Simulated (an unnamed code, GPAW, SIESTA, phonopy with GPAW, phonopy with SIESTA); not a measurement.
# SnH2 (P-3m1): zone-centre modes from displaced atoms, part 3 of 3

Aim: the zone-centre modes of SnH2 (P-3m1) from the forces on displaced atoms, in more than one program.

unnamed code; DFT LDA, scalar-relativistic, plane waves, PAW (first level; the others are named where they enter).

So far. Step 10 (Side by side: unnamed-code LDA and SIESTA LDA TZP): The largest difference on the solved modes is 122.1 cm⁻¹, 14 % of the first level's highest frequency, between 283i and 161i cm⁻¹ as paired by rank.

The structure was built from a prototype and need not be the compound's stable phase.

## Step 11: Relaxing the atoms, GPAW LDA dzp

The cell is kept, and the atoms are brought to rest at this level, so that the force constants belong to its own geometry. Atomic orbitals (dzp) on a grid make a smaller and less complete basis than plane waves.

This step: DFT LDA, scalar-relativistic, numerical atomic orbitals (dzp), GPAW PAW setups (GPAW 26.7.0).

File relax.py:

```python
import os
import numpy as np
from ase.io import read, write
from gpaw import GPAW, FermiDirac
from ase.constraints import FixSymmetry
from ase.optimize import BFGS

def calculator(label):
    return GPAW(mode='lcao', basis='dzp', h=0.15, xc='LDA', kpts={'size': (12, 12, 12), 'gamma': True},
                occupations=FermiDirac(0.1), convergence={'density': 1e-7}, maxiter=200, txt=label + '.txt')

atoms = read('POSCAR')
atoms.set_constraint(FixSymmetry(atoms, symprec=1e-3))
atoms.calc = calculator('relax')
opt = BFGS(atoms, trajectory='relax.traj')
if not opt.run(fmax=0.002, steps=80):
    raise RuntimeError('relaxation not converged')
print('cell', atoms.cell.cellpar().round(4), 'volume per atom', round(atoms.get_volume() / len(atoms), 4))
```

File POSCAR:

```
Sn H 
 1.0000000000000000
     3.5674980393115572    0.0000000000288674   -0.0000000000000000
    -1.7837490196807784    3.0895439299805512    0.0000000000000000
    -0.0000000000000000   -0.0000000000000000    3.1278513255366738
 Sn  H  
   1   2
Direct
 -0.0000000000000000 -0.0000000000000000 -0.0000000000000000
  0.3333333333333332  0.6666666666666665  0.2180782718720289
  0.6666666666666666  0.3333333333333333  0.7819217281279712
```

Launch:

```
$ mpirun -n 2 gpaw python relax.py
```

The program printed:

```text
[clock times left out]
Step          Energy          fmax
BFGS:    0      -10.012608        0.037327
BFGS:    1      -10.012647        0.036040
BFGS:    2      -10.013117        0.005311
BFGS:    3      -10.013125        0.000717
cell [  3.5675   3.5675   3.1279  90.      90.     120.    ] volume per atom 11.4917
cell [  3.5675   3.5675   3.1279  90.      90.     120.    ] volume per atom 11.4917
```

Hardware: 2 MPI ranks of Arm Neoverse V1, shared host.

The steps of the relaxation:

```tsv
step	energy less that of the first step (eV)	largest force (eV/Å)
1	0.0000	0.0373
2	0.0000	0.0360
3	-0.0005	0.0053
4	-0.0005	0.0007
```

The atoms that moved most (Å):

```tsv
atom	dx	dy	dz	length
H3	0.000	0.000	-0.014	0.014
H2	0.000	0.000	0.014	0.014
```

Final coordinates:

```cif
data_structure
_symmetry_space_group_name_H-M 'P 1'
_symmetry_Int_Tables_number 1
_cell_length_a 3.5675
_cell_length_b 3.5675
_cell_length_c 3.1279
_cell_angle_alpha 90.000
_cell_angle_beta 90.000
_cell_angle_gamma 120.000
_cell_volume 34.47
loop_
_atom_site_label
_atom_site_type_symbol
_atom_site_fract_x
_atom_site_fract_y
_atom_site_fract_z
_atom_site_occupancy
Sn1 Sn 0.00000 0.00000 0.00000 1
H2 H 0.33333 0.66667 0.22241 1
H3 H 0.66667 0.33333 0.77759 1
```

The free energy falls by 0.2 meV an atom, and the optimiser's largest gradient ends at 7.2e-4 eV/Å.

## Step 12: Displaced cells, GPAW LDA dzp

File forces.py:

```python
import os
import numpy as np
from ase.io import read, write
from gpaw import GPAW, FermiDirac
from glob import glob
from ase.parallel import parprint, world

def calculator(label):
    return GPAW(mode='lcao', basis='dzp', h=0.15, xc='LDA', kpts={'size': (12, 12, 12), 'gamma': True},
                occupations=FermiDirac(0.1), convergence={'density': 1e-7}, maxiter=200, txt=label + '.txt')

forces = []
for name in sorted(glob('POSCAR-*')):
    atoms = read(name, format='vasp')
    atoms.calc = calculator(name.replace('POSCAR', 'disp'))
    forces.append(atoms.get_forces())
    parprint(name, 'energy', round(atoms.get_potential_energy(), 6), 'eV  largest force', round(float(abs(forces[-1]).max()), 5), 'eV/A', flush=True)
if world.rank == 0:
    np.save('forces.npy', np.array(forces))
```

File POSCAR:

```
Sn H 
 1.0000000000000000
     3.5674980023381657    0.0000000000000000    0.0000000000000000
    -1.7837490011690829    3.0895438979750884    0.0000000000000000
     0.0000000000000000    0.0000000000000000    3.1278513000000001
 Sn  H  
   1   2
Direct
  0.0000000000000000  0.0000000000000000  0.0000000000000000
  0.3333333333333334  0.6666666666666667  0.2224124000000000
  0.6666666666666666  0.3333333333333334  0.7775876000000000
```

File displace.py:

```python
import phonopy
from phonopy.interface.calculator import read_crystal_structure, write_supercells_with_displacements

cell, info = read_crystal_structure('POSCAR', interface_mode='vasp')
ph = phonopy.Phonopy(cell, supercell_matrix=[1, 1, 1], primitive_matrix='P')
ph.generate_displacements(distance=0.02)
write_supercells_with_displacements('vasp', ph.supercell, ph.supercells_with_displacements)
ph.save('phonopy_disp.yaml')
print(len(ph.supercells_with_displacements), 'displaced supercells of', len(ph.supercell), 'atoms')
```

Launch:

```
$ python displace.py
$ mpirun -n 2 gpaw python forces.py
```

The program printed:

```text
POSCAR-001 energy -10.005654 eV  largest force 0.01616 eV/A
```

The run was cut off at its time limit.

The time allotted to this level ran out, so this level gives no phonons.

## Step 13: All levels side by side

Results are set side by side.

Optical modes at the zone centre, no LO-TO term; the CPU times of displaced-cell rows hold their relaxation where they had one. Levels:

```tsv
level	volume (Å³/atom)	highest (cm⁻¹)	median (cm⁻¹)	lowest optical (cm⁻¹)	imaginary modes	CPU time (s)
unnamed-code LDA	11.49	895.7	629.8	-283.1	2	73.6
SIESTA LDA TZP	11.49	914.9	652.7	-161	2	-
```

The highest mode spans 895.7 to 914.9 cm⁻¹ over the rows.

## Step 14: Results

```
space group after relaxation                                   : P-3m1
volume per atom                                                : 11.5 Å³
highest and lowest optical mode, unnamed-code LDA                    : 896 and -283 cm⁻¹
highest and lowest optical mode, SIESTA LDA TZP                : 915 and -161 cm⁻¹
highest optical zone-centre mode (no LO-TO term) (first level) : 895.7 cm⁻¹
```

What this shows: With unnamed-code LDA the optical modes of SnH2 at the zone centre run from 283i to 896 cm⁻¹, so the structure is a saddle point at this level. In the first level's cell, SIESTA LDA TZP misses unnamed-code LDA by 8.1 % of its highest frequency (root mean square). Imaginary modes count as negative numbers here; near zero a small change of the force constants moves a frequency far, so these shares overstate differences in soft modes and another measure could rank the levels otherwise. Where modes are paired by rank, a crossing of modes can hide larger changes than these shares show. Run on this crystal but set aside and not shown: GPAW LDA (its cell was relaxed at a cutoff where Pulay stress shrinks it; it missed the first level by 7.6 % in the root mean square). No phonons were obtained from GPAW LDA dzp. Every level has imaginary modes at the zone centre, so this structure is a saddle point. These are harmonic frequencies at zero temperature: anharmonic shifts and linewidths and thermal expansion are left out. In a metal the frequencies hang on the k mesh and the smearing, most of all near Kohn anomalies. The structure is a hypothetical one, built on a prototype. The electrons are smeared by 0.1 eV in the forces, which acts like an electron temperature; in a metal or semimetal, modes can move by several per cent with it and with the k mesh.

[Host names and launcher messages were left out of these logs when they were recorded.]

[Logs are printed without paths, hosts, clocks, repeated set-up lines and the standing remarks that a program may print on its own settings, such as how far it seeks lower states.]

[Hosts, paths, dates, database ids (printed as entryN), source tags and the programs' standing remarks are cut or masked in the printed files.]
